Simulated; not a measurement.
# Simulated STM of SO2 on blue phosphorene, other site

Aim: Tersoff-Hamann images and vacuum spectra of SO2 on blue phosphorene, other site.

Calculated with an electronic-structure code; plane-wave DFT, PBE-D3(BJ), built-in PAW, in the first sound run; inputs show where later runs differ.

## 1. The starting structure

The cell holds 21 atoms: 18 P, 1 S and 2 O. Cell: a = 9.840 Å, b = 9.840 Å, c = 22.081 Å, α = 90.0°, β = 90.0°, γ = 120.0°. Vacuum lies along c.

## 2. Relaxation

The structure is relaxed first, because levels and dipoles at a surface follow the positions of the outer atoms.

File input.yaml:

```yaml
crystal:
  lattice:
    - [9.84, 0.0, 0.0]
    - [-4.92, 8.5216899732, 0.0]
    - [0.0, 0.0, 22.0805359991]
  atoms:
    - { symbol: P, position: [0.22222222, 0.11111111, 0.3849544232] }
    - { symbol: P, position: [0.22222222, 0.44444444, 0.3849544232] }
    - { symbol: P, position: [0.22222222, 0.77777778, 0.3849544232] }
    - { symbol: P, position: [0.55555556, 0.11111111, 0.3849544232] }
    - { symbol: P, position: [0.55555556, 0.44444444, 0.3849544232] }
    - { symbol: P, position: [0.55555556, 0.77777778, 0.3849544232] }
    - { symbol: P, position: [0.88888889, 0.11111111, 0.3849544232] }
    - { symbol: P, position: [0.88888889, 0.44444444, 0.3849544232] }
    - { symbol: P, position: [0.88888889, 0.77777778, 0.3849544232] }
    - { symbol: P, position: [0.11111111, 0.22222222, 0.4411124802] }
    - { symbol: P, position: [0.11111111, 0.55555556, 0.4411124802] }
    - { symbol: P, position: [0.11111111, 0.88888889, 0.4411124802] }
    - { symbol: P, position: [0.44444444, 0.22222222, 0.4411124802] }
    - { symbol: P, position: [0.44444444, 0.55555556, 0.4411124802] }
    - { symbol: P, position: [0.44444444, 0.88888889, 0.4411124802] }
    - { symbol: P, position: [0.77777778, 0.22222222, 0.4411124802] }
    - { symbol: P, position: [0.77777778, 0.55555556, 0.4411124802] }
    - { symbol: P, position: [0.77777778, 0.88888889, 0.4411124802] }
    - { symbol: S, position: [0.2222222222, 0.1111111111, 0.5815076228] }
    - { symbol: O, position: [0.2949903868, 0.0339751761, 0.6150455768] }
    - { symbol: O, position: [0.1494540577, 0.1882470461, 0.6150455768] }
kpoints:
  mp_grid: { grid: [4, 4, 1] }
hamiltonian:
  xc: pbe
  dispersion: d3bj
scf:
  occupations: { method: fermi_dirac, width: 0.05 }
  convergence: { dr2_threshold: 1.0e-08 }
efield:
  axis: 3
  dipole_correction: true
  ramp_position: 0.97
  ramp_width: 0.06
relax:
  f_tol: 0.015
  max_steps: 90
  constraints: [{ sites: [0] }]
output:
  write_potential: true
  write_density: true
  volumetric_format: npy
```

Started as:

```
> dft run input.yaml --threads 4 --pin off --max-ram 6144MiB --backend cpu --events-out ev --progress --plain --runs-dir out
```

Numbers of over 12 decimals in the logs are rounded to 6 here.

The log of the run:

```text
Engine: dft, x86_64-unknown-linux-gnu
Pseudopotentials: kind: paw
Pseudopotential: P, paw, valence charge 5, recommended cutoff 420 eV (normal), P.paw
Pseudopotential: S, paw, valence charge 6, recommended cutoff 420 eV (normal), S.paw
Pseudopotential: O, paw, valence charge 6, recommended cutoff 420 eV (normal), O.paw
Functional definition: PBE
  parameter kappa = 0.804
  parameter beta = 0.066725
  exchange = pbe_x(kappa = kappa, mu = beta*pi^2/3)
  correlation = pbe_c(beta = beta)
Crystal: 21 atoms, lattice volume = 1851.529 Å³
Basis set: ecut = 420 eV, 36301 PW (Γ), exchange–correlation on 144×144×300 points (8 copies of the dense FFT grid, shifted against one another)
Bands: 75, of which v1, the nominal top of the filled ones, is band 54 counted from 1 (53 counted from 0)
Symmetry: 1 space group operations
Space group: P1 (ITA 1), of the structure as read, at distance tolerance 1.2e-4 Å
k-points: 10 of 16 (time reversal used)
Non-local potential: P, projectors of the file, l = 0: 2, l = 1: 2, l = 2: 2
Non-local potential: S, projectors of the file, l = 0: 2, l = 1: 2, l = 2: 2
Non-local potential: O, projectors of the file, l = 0: 2, l = 1: 2, l = 2: 1
PAW form: soft (Blöchl's): semilocal exchange-correlation on the pseudo side does not see the compensation charge
PAW one-centre angular grid: P, 110 points (default); XC on 64 Gauss nodes
PAW one-centre angular grid: S, 110 points (default); XC on 64 Gauss nodes
PAW one-centre angular grid: O, 110 points (default); XC on 64 Gauss nodes
Initial density: superposition of atomic densities (neutral atoms: chi_scale 0, normalization atom), corrected by the library's trained network
Initial wavefunctions: pseudopotential atomic-orbital guess
Functional: x = pbe(κ = 0.804, μ = 0.219515), c = pbe(β = 0.066725)
SCF iter   1: F=—  HF=-15640.814218 eV  |F-HF|=—  |Δ(HF+E_count)|=         —  Δρ=2.03e-3  dr2=9.06e-2  ethr=1.77e-3  p=-0.300 e·Å  D=-2.93e-2 V/Å  ΔV_dip=0.65 eV  dr2_dipole=3.52e-5  V_vac-E_F(+/−)=5.81/5.16 eV  ⟨swp⟩=9.2  Hψ=4572  notcnv=0  defer=22
efield: sawtooth ramp at fractional position 0.9700 (set: `efield.ramp_position`, or a place that a band, a saddle search or an elastic batch's reference lends), width 0.0600; the density the first Hamiltonian is built on has a dipole p = -0.300 e·Å; the dipole correction subtracts the counter field D = -2.93e-2 V/Å, which shifts the + side's vacuum level by +0.65 eV against the − side's; the planar-averaged density in the ramp window peaks in size at 5.5e-6 e/Å³
preconditioner: auto → Resta (q_TF=auto, 1.699 Å⁻¹)  ε∞=2.0  [insulator: Δε(μ)=1.717 eV  Ē_g=8.717 eV  σ=0.050 eV  W_gap=1.00  n_scr=148 (ndim 8)  ℏωp=8.8 eV  f_vac=0.706  D(μ)=0.00/eV (n_scr^D=0)  ε∞_Penn≈2.0  vacuum switching on, ρ_ref=5.5e-3 e/Å³]
SCF iter   2: F=—  HF=-15640.794240 eV  |F-HF|=—  |Δ(HF+E_count)|=   2.00e-2  Δρ=1.18e-3  dr2=2.25e-2  ethr=8.39e-5  p=-0.317 e·Å  D=-3.10e-2 V/Å  ΔV_dip=0.68 eV  dr2_dipole=3.34e-4  V_vac-E_F(+/−)=5.89/5.21 eV  ⟨swp⟩=2.3  Hψ=1467  notcnv=0  defer=71
SCF iter   3: F=—  HF=-15640.793215 eV  |F-HF|=—  |Δ(HF+E_count)|=   1.03e-3  Δρ=6.03e-4  dr2=1.10e-2  ethr=2.08e-5  p=-0.342 e·Å  D=-3.35e-2 V/Å  ΔV_dip=0.74 eV  dr2_dipole=4.06e-4  V_vac-E_F(+/−)=5.94/5.20 eV  ⟨swp⟩=2.2  Hψ=1203  notcnv=0  defer=71
SCF iter   4: F=—  HF=-15640.792567 eV  |F-HF|=—  |Δ(HF+E_count)|=   6.47e-4  Δρ=1.86e-4  dr2=1.48e-3  ethr=1.01e-5  p=-0.334 e·Å  D=-3.26e-2 V/Å  ΔV_dip=0.72 eV  dr2_dipole=1.75e-4  V_vac-E_F(+/−)=5.96/5.24 eV  ⟨swp⟩=2.0  Hψ=1173  notcnv=0  defer=71
SCF iter   5: F=—  HF=-15640.792534 eV  |F-HF|=—  |Δ(HF+E_count)|=   3.32e-5  Δρ=9.22e-5  dr2=1.69e-4  ethr=1.37e-6  p=-0.343 e·Å  D=-3.35e-2 V/Å  ΔV_dip=0.74 eV  dr2_dipole=9.31e-6  V_vac-E_F(+/−)=5.97/5.23 eV  ⟨swp⟩=2.2  Hψ=1069  notcnv=0  defer=71
SCF iter   6: F=—  HF=-15640.792640 eV  |F-HF|=—  |Δ(HF+E_count)|=   1.05e-4  Δρ=3.80e-5  dr2=3.00e-5  ethr=1.57e-7  p=-0.342 e·Å  D=-3.34e-2 V/Å  ΔV_dip=0.74 eV  dr2_dipole=1.96e-7  V_vac-E_F(+/−)=5.97/5.23 eV  ⟨swp⟩=2.0  Hψ=1085  notcnv=0  defer=71
SCF iter   7: F=—  HF=-15640.792607 eV  |F-HF|=—  |Δ(HF+E_count)|=   3.26e-5  Δρ=2.06e-5  dr2=8.54e-6  ethr=2.78e-8  p=-0.342 e·Å  D=-3.34e-2 V/Å  ΔV_dip=0.74 eV  dr2_dipole=8.20e-8  V_vac-E_F(+/−)=5.97/5.24 eV  ⟨swp⟩=2.2  Hψ=1181  notcnv=0  defer=71
SCF iter   8: F=—  HF=-15640.792430 eV  |F-HF|=—  |Δ(HF+E_count)|=   1.77e-4  Δρ=6.64e-6  dr2=7.61e-7  ethr=7.90e-9  p=-0.342 e·Å  D=-3.34e-2 V/Å  ΔV_dip=0.74 eV  dr2_dipole=1.99e-8  V_vac-E_F(+/−)=5.97/5.24 eV  ⟨swp⟩=2.6  Hψ=1160  notcnv=0  defer=71
SCF iter   9: F=—  HF=-15640.792431 eV  |F-HF|=—  |Δ(HF+E_count)|=   6.98e-7  Δρ=2.68e-6  dr2=1.53e-7  ethr=7.05e-10  p=-0.342 e·Å  D=-3.34e-2 V/Å  ΔV_dip=0.74 eV  dr2_dipole=9.49e-12  V_vac-E_F(+/−)=5.97/5.24 eV  ⟨swp⟩=2.0  Hψ=974  notcnv=0  defer=71
SCF iter  10: F=—  HF=-15640.792431 eV  |F-HF|=—  |Δ(HF+E_count)|=   2.04e-7  Δρ=7.75e-7  dr2=1.08e-8  ethr=1.42e-10  p=-0.342 e·Å  D=-3.34e-2 V/Å  ΔV_dip=0.74 eV  dr2_dipole=2.18e-11  V_vac-E_F(+/−)=5.97/5.24 eV  ⟨swp⟩=2.6  Hψ=1260  notcnv=0  defer=71
SCF iter  11: F=-15640.792431 eV  HF=-15640.792431 eV  |F-HF|=6.83e-9  |Δ(HF+E_count)|=   4.87e-8  Δρ=2.92e-7  dr2=1.06e-9  ethr=9.26e-12  p=-0.341 e·Å  D=-3.34e-2 V/Å  ΔV_dip=0.74 eV  dr2_dipole=3.84e-12  V_vac-E_F(+/−)=5.97/5.24 eV  ⟨swp⟩=9.2  Hψ=4764  notcnv=0
SCF 1 converged in 11 iterations: F = -15640.792431 eV  dr2 = 1.06e-9
  greatest PAW one-centre occupation: 0.884 electrons in one spin orbital (limit 2), on the O atom at site 20 (counted from 0), in its partial waves of l = 0
relax step   1: F+E_penalty+E_count = -15640.79243090 eV  Δ(F+E_penalty+E_count) = +0.000e0 eV  max|allowed force component| = 1.067e0 eV/Å  Δτ_max = 0.0000 Å  (11 SCF iters, accepted)
Initial density: handed on by an earlier stage of this run
Initial wavefunctions: those handed on with the density
iter 1 solved again at ethr=5.07e-5 eV; its pass at ethr=3.10e-3 eV (dr2=5.48e-2 eV) is discarded
SCF iter   1: F=—  HF=-15640.825052 eV  |F-HF|=—  |Δ(HF+E_count)|=         —  Δρ=2.98e-3  dr2=5.47e-2  ethr=5.07e-5  p=-0.341 e·Å  D=-3.34e-2 V/Å  ΔV_dip=0.74 eV  dr2_dipole=2.04e-7  V_vac-E_F(+/−)=5.96/5.22 eV  ⟨swp⟩=2.0  Hψ=3135  notcnv=0  defer=109
[...]
relax step  39: F+E_penalty+E_count = -15640.91860646 eV  Δ(F+E_penalty+E_count) = -3.746e-5 eV  max|allowed force component| = 3.741e-2 eV/Å  Δτ_max = 0.0076 Å  (6 SCF iters, accepted)
SCF iter   1: F=—  HF=-15640.918819 eV  |F-HF|=—  |Δ(HF+E_count)|=         —  Δρ=2.12e-4  dr2=3.10e-4  ethr=3.56e-6  p=-0.180 e·Å  D=-1.76e-2 V/Å  ΔV_dip=0.39 eV  dr2_dipole=3.08e-7  V_vac-E_F(+/−)=5.57/5.18 eV  ⟨swp⟩=3.1  Hψ=1737  notcnv=0  defer=111
efield: sawtooth ramp at fractional position 0.9700 (set: `efield.ramp_position`, or a place that a band, a saddle search or an elastic batch's reference lends), width 0.0600; the density the first Hamiltonian is built on has a dipole p = -0.180 e·Å; the dipole correction subtracts the counter field D = -1.76e-2 V/Å, which shifts the + side's vacuum level by +0.39 eV against the − side's; the planar-averaged density in the ramp window peaks in size at 3.2e-7 e/Å³
SCF iter   2: F=—  HF=-15640.918755 eV  |F-HF|=—  |Δ(HF+E_count)|=   6.46e-5  Δρ=1.05e-4  dr2=7.40e-5  ethr=2.87e-7  p=-0.179 e·Å  D=-1.75e-2 V/Å  ΔV_dip=0.39 eV  dr2_dipole=1.31e-7  V_vac-E_F(+/−)=5.56/5.18 eV  ⟨swp⟩=2.0  Hψ=1337  notcnv=0  defer=111
SCF iter   3: F=—  HF=-15640.918828 eV  |F-HF|=—  |Δ(HF+E_count)|=   7.35e-5  Δρ=9.53e-5  dr2=1.76e-4  ethr=6.85e-8  p=-0.178 e·Å  D=-1.74e-2 V/Å  ΔV_dip=0.38 eV  dr2_dipole=2.53e-7  V_vac-E_F(+/−)=5.56/5.18 eV  ⟨swp⟩=3.0  Hψ=1392  notcnv=0  defer=111
SCF iter   4: F=—  HF=-15640.918801 eV  |F-HF|=—  |Δ(HF+E_count)|=   2.77e-5  Δρ=1.00e-5  dr2=1.71e-6  ethr=6.85e-8  p=-0.178 e·Å  D=-1.74e-2 V/Å  ΔV_dip=0.38 eV  dr2_dipole=6.49e-9  V_vac-E_F(+/−)=5.56/5.18 eV  ⟨swp⟩=3.0  Hψ=1205  notcnv=0  defer=111
SCF iter   5: F=—  HF=-15640.918627 eV  |F-HF|=—  |Δ(HF+E_count)|=   1.73e-4  Δρ=3.58e-6  dr2=6.08e-7  ethr=1.59e-9  p=-0.178 e·Å  D=-1.74e-2 V/Å  ΔV_dip=0.38 eV  dr2_dipole=1.85e-11  V_vac-E_F(+/−)=5.56/5.18 eV  ⟨swp⟩=3.0  Hψ=1216  notcnv=0  defer=111
SCF iter   6: F=-15640.918627 eV  HF=-15640.918627 eV  |F-HF|=3.16e-9  |Δ(HF+E_count)|=   9.88e-8  Δρ=7.77e-7  dr2=7.38e-9  ethr=9.26e-12  p=-0.178 e·Å  D=-1.74e-2 V/Å  ΔV_dip=0.38 eV  dr2_dipole=5.57e-11  V_vac-E_F(+/−)=5.56/5.18 eV  ⟨swp⟩=10.8  Hψ=6632  notcnv=0
SCF 40 converged in 6 iterations: F = -15640.918627 eV  dr2 = 7.38e-9
relax step  40: F+E_penalty+E_count = -15640.91862721 eV  Δ(F+E_penalty+E_count) = -2.076e-5 eV  max|allowed force component| = 3.962e-3 eV/Å  Δτ_max = 0.0078 Å  (6 SCF iters, accepted)
NSCF: frozen V_eff on 10 k-points
the band table was solved once a step of the walk had ended and its energy, with any forces and stress, was formed, with the checks that follow a solve (5095 applications of the Hamiltonian). They found nothing against the state; the energy, forces and stress were not computed again (output.eigenvalues in the input reference)
WARN: The output density's exchange-correlation potential varies sharply where the density is thin. Do not read a vacuum level from v_tot or v_xc, or from such a field of the output density. On a cell that repeats whose density bears no net charge and no dipole along the vacuum's axis use v_es (v_loc + v_h of the components); under efield.dipole_correction with no amplitude use v_es + v_field, which holds any externa [...]
SCF converged after 6 iterations
Free energy (F): -15640.918627 eV
Harris-Foulkes:  -15640.918627 eV  (|F-HF|=3.16e-9)
Internal energy: -15640.918627 eV  (E = F + TS)
E sigma→0 (E₀):  -15640.918627 eV
Entropy (-TS):   -0.000000 eV (-0.000 meV/atom)
Fermi energy:    -2.836828 eV
Dipole field:    D = -0.017418 V/Å  (p = -0.178227 e·Å, saw-weighted, corrected)
Work function:   Φ+ = 5.5615 eV   Φ− = 5.1769 eV
Levels:          The Fermi level and band energies are counted from a zero that moves with the ramp; work functions are not
--- Per-component energies (eV) ---
  E_band       = -1026.387669
  E_kinetic    = 1704.734425
  E_local      = -30903.077686  (includes V_loc(G=0)·N_el)
  E_nonlocal   = 736.488939
  E_hartree    = 14500.952903
  E_xc         = -1338.653359
  E_vxc        = -1351.842947  (∫ρ·V_xc dr)
  E_paw        = -11164.369496  (= ΣΔE_a)
  E_vpaw       = -212.209311  (= ΣTr[D̂ρ^β])
  E_aug_tail   = 0.004830  (compensation charges beyond the density's cutoff)
  E_efield     = 0.001552  (sawtooth field / dipole correction)
  E_vefield    = -2.392405  (∫n·V_field dr)
  E_ewald      = 10827.084456
  E_disp       = -4.085191  (pairwise vdW)
  E_smearing   = -0.000000  (= −TS)
  E_closure    = -0.000000  (closes the sum)
  Σ components = -15640.918627   (vs F -15640.918627, Δ=0.00e0)
--- Forces (eV/Å), atoms counted from 1 ---
  atom   1  P      0.00169489     0.00135153    -0.00011333
  atom   2  P      0.00047350    -0.00010370     0.00010579
  atom   3  P     -0.00081546     0.00146667     0.00152612
  atom   4  P      0.00066752    -0.00026154     0.00121282
  atom   5  P     -0.00085930     0.00093980    -0.00055531
  atom   6  P      0.00061388    -0.00069733    -0.00045781
  atom   7  P     -0.00031965     0.00032683     0.00105794
  atom   8  P      0.00027544     0.00059931     0.00000553
  atom   9  P     -0.00148001    -0.00086964    -0.00001806
  atom  10  P     -0.00092962    -0.00013766    -0.00094923
  atom  11  P      0.00069280    -0.00188893    -0.00085555
  atom  12  P     -0.00148776     0.00025369     0.00025615
  atom  13  P      0.00097358     0.00077988    -0.00100263
  atom  14  P      0.00011440    -0.00003637     0.00048819
  atom  15  P      0.00098201    -0.00019754    -0.00068334
  atom  16  P      0.00006033     0.00077349    -0.00012370
  atom  17  P      0.00031406    -0.00263440    -0.00050104
  atom  18  P     -0.00059167     0.00081457     0.00057145
  atom  19  S      0.00011198    -0.00396211    -0.00053671
  atom  20  O     -0.00046487     0.00109673     0.00043028
  atom  21  O      0.00002610     0.00241631     0.00011028
  max |Σ_I F_I| component: 5.22e-5 eV/Å
--- Band table (eV; the first three rows and the last of 10) ---
  k-point 0: bands = [... 50 lower, -4.0700, -4.0103, -3.9709, -3.9685, -1.9758, -1.9180, -1.9108, -1.8921, ... 17 higher]
  k-point 1: bands = [... 50 lower, -4.0912, -3.8717, -3.8635, -3.8134, -1.8973, -1.6090, -1.5709, -1.3401, ... 17 higher]
  k-point 2: bands = [... 50 lower, -3.9919, -3.9069, -3.8108, -3.7649, -1.8581, -1.5674, -0.9411, -0.9086, ... 17 higher]
  k-point 9: bands = [... 50 lower, -3.9725, -3.9094, -3.8292, -3.7616, -1.8530, -1.5682, -0.9409, -0.9092, ... 17 higher]
--- Relaxed structure (40 steps of the walk, 36 accepted, 0 SCFs on fresh bases) ---
  F+E_penalty+E_count = -15640.91862721 eV   max|allowed force component| = 3.962e-3 eV/Å
  atoms:
    - { symbol: P, position: [0.222222, 0.111111, 0.3849544232] }
    - { symbol: P, position: [0.221292, 0.442124, 0.387054] }
    - { symbol: P, position: [0.222594, 0.772976, 0.385941] }
    - { symbol: P, position: [0.553888, 0.107639, 0.385953] }
    - { symbol: P, position: [0.554128, 0.442074, 0.387000] }
    - { symbol: P, position: [0.553946, 0.774490, 0.387282] }
    - { symbol: P, position: [0.887139, 0.107650, 0.385979] }
    - { symbol: P, position: [0.887628, 0.441841, 0.385868] }
    - { symbol: P, position: [0.883927, 0.773007, 0.385880] }
    - { symbol: P, position: [0.109200, 0.218408, 0.442271] }
    - { symbol: P, position: [0.108409, 0.551919, 0.443012] }
    - { symbol: P, position: [0.110039, 0.886641, 0.438738] }
    - { symbol: P, position: [0.442589, 0.218405, 0.442246] }
    - { symbol: P, position: [0.442946, 0.552464, 0.443668] }
    - { symbol: P, position: [0.443398, 0.886841, 0.443083] }
    - { symbol: P, position: [0.776398, 0.219464, 0.441980] }
    - { symbol: P, position: [0.776822, 0.551922, 0.442947] }
    - { symbol: P, position: [0.776918, 0.886738, 0.443032] }
    - { symbol: S, position: [0.098603, -0.140144, 0.579305] }
    - { symbol: O, position: [0.187499, -0.221893, 0.583946] }
    - { symbol: O, position: [-0.071768, -0.232316, 0.584591] }
```

Run time: 15 min. Hardware: 4 threads of Intel Xeon Platinum 8375C at 2.90GHz (Ice Lake), shared host; peak memory 3.4 GiB; 60 min of CPU time.

The steps of the relaxation (22 of 40):

| step | energy less that of the first step (eV) | largest force component (eV/Å) |
| --- | --- | --- |
| 1 | 0.0000 | 1.0672 |
| 3 | -0.0167 | 0.8535 |
| 5 | -0.0332 | 0.0463 |
| 7 | -0.0353 | 0.1051 |
| 8 | -0.0317 | 0.5605 |
| 10 | -0.0379 | 0.2387 |
| 12 | -0.0411 | 0.5383 |
| 14 | -0.0563 | 0.2403 |
| 16 | -0.0716 | 0.4285 |
| 18 | -0.0857 | 0.3219 |
| 20 | -0.0938 | 0.2974 |
| 21 | -0.1037 | 0.1725 |
| 23 | -0.1096 | 0.2379 |
| 25 | -0.1034 | 0.3867 |
| 27 | -0.1153 | 0.0572 |
| 29 | -0.1191 | 0.1997 |
| 31 | -0.1189 | 0.2991 |
| 33 | -0.1251 | 0.1882 |
| 34 | -0.1252 | 0.1755 |
| 36 | -0.1259 | 0.1114 |
| 38 | -0.1261 | 0.0745 |
| 40 | -0.1262 | 0.0040 |

Relaxation steps 3, 8, 25, 31 were tried and not accepted.

The atoms that moved most (Å):

| atom | dx | dy | dz | length |
| --- | --- | --- | --- | --- |
| O21 | -0.108 | -3.584 | -0.672 | 3.648 |
| O20 | 0.201 | -2.180 | -0.687 | 2.295 |
| S19 | 0.020 | -2.141 | -0.049 | 2.142 |
| P14 | 0.000 | -0.026 | 0.056 | 0.062 |
| P6 | 0.000 | -0.028 | 0.051 | 0.059 |
| P12 | 0.001 | -0.019 | -0.052 | 0.056 |
| P3 | 0.027 | -0.041 | 0.022 | 0.054 |
| P11 | -0.009 | -0.031 | 0.042 | 0.053 |

Numbers from this step:

- dipole along the normal: -0.1782 e·Å
- step between the vacuum levels: 0.3846 eV

The relaxation took 40 steps and lowered the energy by 0.13 eV; the largest force on the free atoms ends at 0.0040 eV/Å.

The gap is 1.78 eV.

(Part 1 of 3 ends here.)

[Logs are printed without paths, hosts, clocks, repeated set-up lines and the standing remarks that a program may print on its own settings, such as how far it seeks lower states.]

[Hosts, paths, dates, database ids (printed as entryN), source tags and the programs' standing remarks are cut or masked in the printed files.]
